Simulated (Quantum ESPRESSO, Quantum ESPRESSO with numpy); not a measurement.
## AlGaN2 ([0001] superlattice of 3 + 3 bilayers, cell built by hand): Seebeck coefficient, 600 K against p-type doping, fitted and tested on a withheld row

The structure was built from a prototype and need not be the compound's stable phase.

System: AlGaN2 ([0001] superlattice of 3 + 3 bilayers, cell built by hand), 3 Ga, 3 Al and 6 N in the cell, space group P3m1. Cell as run: a = 3.148, b = 3.148, c = 15.273 Å, angles 90.0, 90.0, 120.0°, 12 atoms.

Method: DFT PBEsol, scalar-relativistic, plane waves, GBRV ultrasoft pseudopotentials (Quantum ESPRESSO 7.5). Settings shared by all rows: cutoff 45 Ry. Semilocal functionals usually give gaps that are too small, and light masses that are too light along with them. Spin–orbit coupling is left out, which can shift and split bands of the heavier elements. The cell was built by hand with ideal stacking and relaxed free-standing, without a substrate.

Mean of the diagonal.

Computed values, one withheld:

| p-type doping (cm⁻³) | Seebeck coefficient, 600 K (μV/K) |
| --- | --- |
| 1.000e17 | 887.3 |
| 1.000e18 | 688.8 |
| 3.000e18 | 594.2 |
| 1.000e19 | 490.5 |
| 3.000e19 | 396.2 |
| 1.000e20 | 293.6 |
| 3.000e20 | ? |
| 1.000e21 | 125.5 |

What Seebeck coefficient, 600 K should the row at p-type doping = 3.000e20 cm⁻³ hold? Fit a suitable law to the other rows.

**Law.** For a non-degenerate semiconductor the Seebeck coefficient moves by (k/e) ln 10 = 198 μV/K for each decade of carriers, a straight line in log10 n. Only rows with |S| over 200 μV/K (a picked bound, near the onset of degeneracy) and past any maximum of |S| are used. In symbols, S = c0 + c1 log10 n, with Seebeck coefficient, 600 K in μV/K.

**Fit.** Least squares on 6 rows: the means are 18.659 for log10 n and 558.433 for the value; the sums about the means are Sxx = 5.80337 and Sxy = -1149.02. So c1 = Sxy/Sxx = -197.993 and c0 = 558.433 − c1 × 18.659 = 4252.78.

| p-type doping (cm⁻³) | log10 n | computed | fit | computed − fit |
| --- | --- | --- | --- | --- |
| 1.000e17 | 17 | 887.3 | 886.90 | 0.40 |
| 1.000e18 | 18 | 688.8 | 688.91 | -0.11 |
| 3.000e18 | 18.477 | 594.2 | 594.46 | -0.26 |
| 1.000e19 | 19 | 490.5 | 490.91 | -0.41 |
| 3.000e19 | 19.477 | 396.2 | 396.47 | -0.27 |
| 1.000e20 | 20 | 293.6 | 292.92 | 0.68 |

The slope is -198 μV/K a decade, 100 % of the non-degenerate 198.

**Prediction.** At p-type doping = 3.000e20 cm⁻³, log10 n = 20.477, so the law predicts 198.48 μV/K. The computed value is 204.0 μV/K, 5.52 above the prediction (2.8 % of it). The row lies beyond the fitted rows, so this is an extrapolation. The miss is 14 times the rms residual of the fit, 0.40.

Wall times in the study that this comes from, which may hold more runs than are used here (Quantum ESPRESSO's pw.x, PBEsol, AlGaN2, 12 atoms, cutoff 45 Ry), all on 4 MPI ranks of Arm Neoverse N1, shared host:

| run | k-mesh | dense mesh | runs | wall time |
| --- | --- | --- | --- | --- |
| SCF | 6×6×2 | – | 1 | 2.1 min |
| cell relaxation | 9×9×2 | – | 1 | 18 min |
| SCF | 9×9×2 | – | 1 | 3.1 min |
| states at fixed density | 18×18×4 | 18×18×4 | 1 | 5.2 min |
| bands at fixed density | – | – | 2 | 2.8 to 3.5 min each |

Each time is that of one step. Some steps read the files of earlier runs, which need not all be listed here.

[Hosts, paths, dates, database ids (printed as entryN), source tags and the programs' standing remarks are cut or masked in the printed files.]
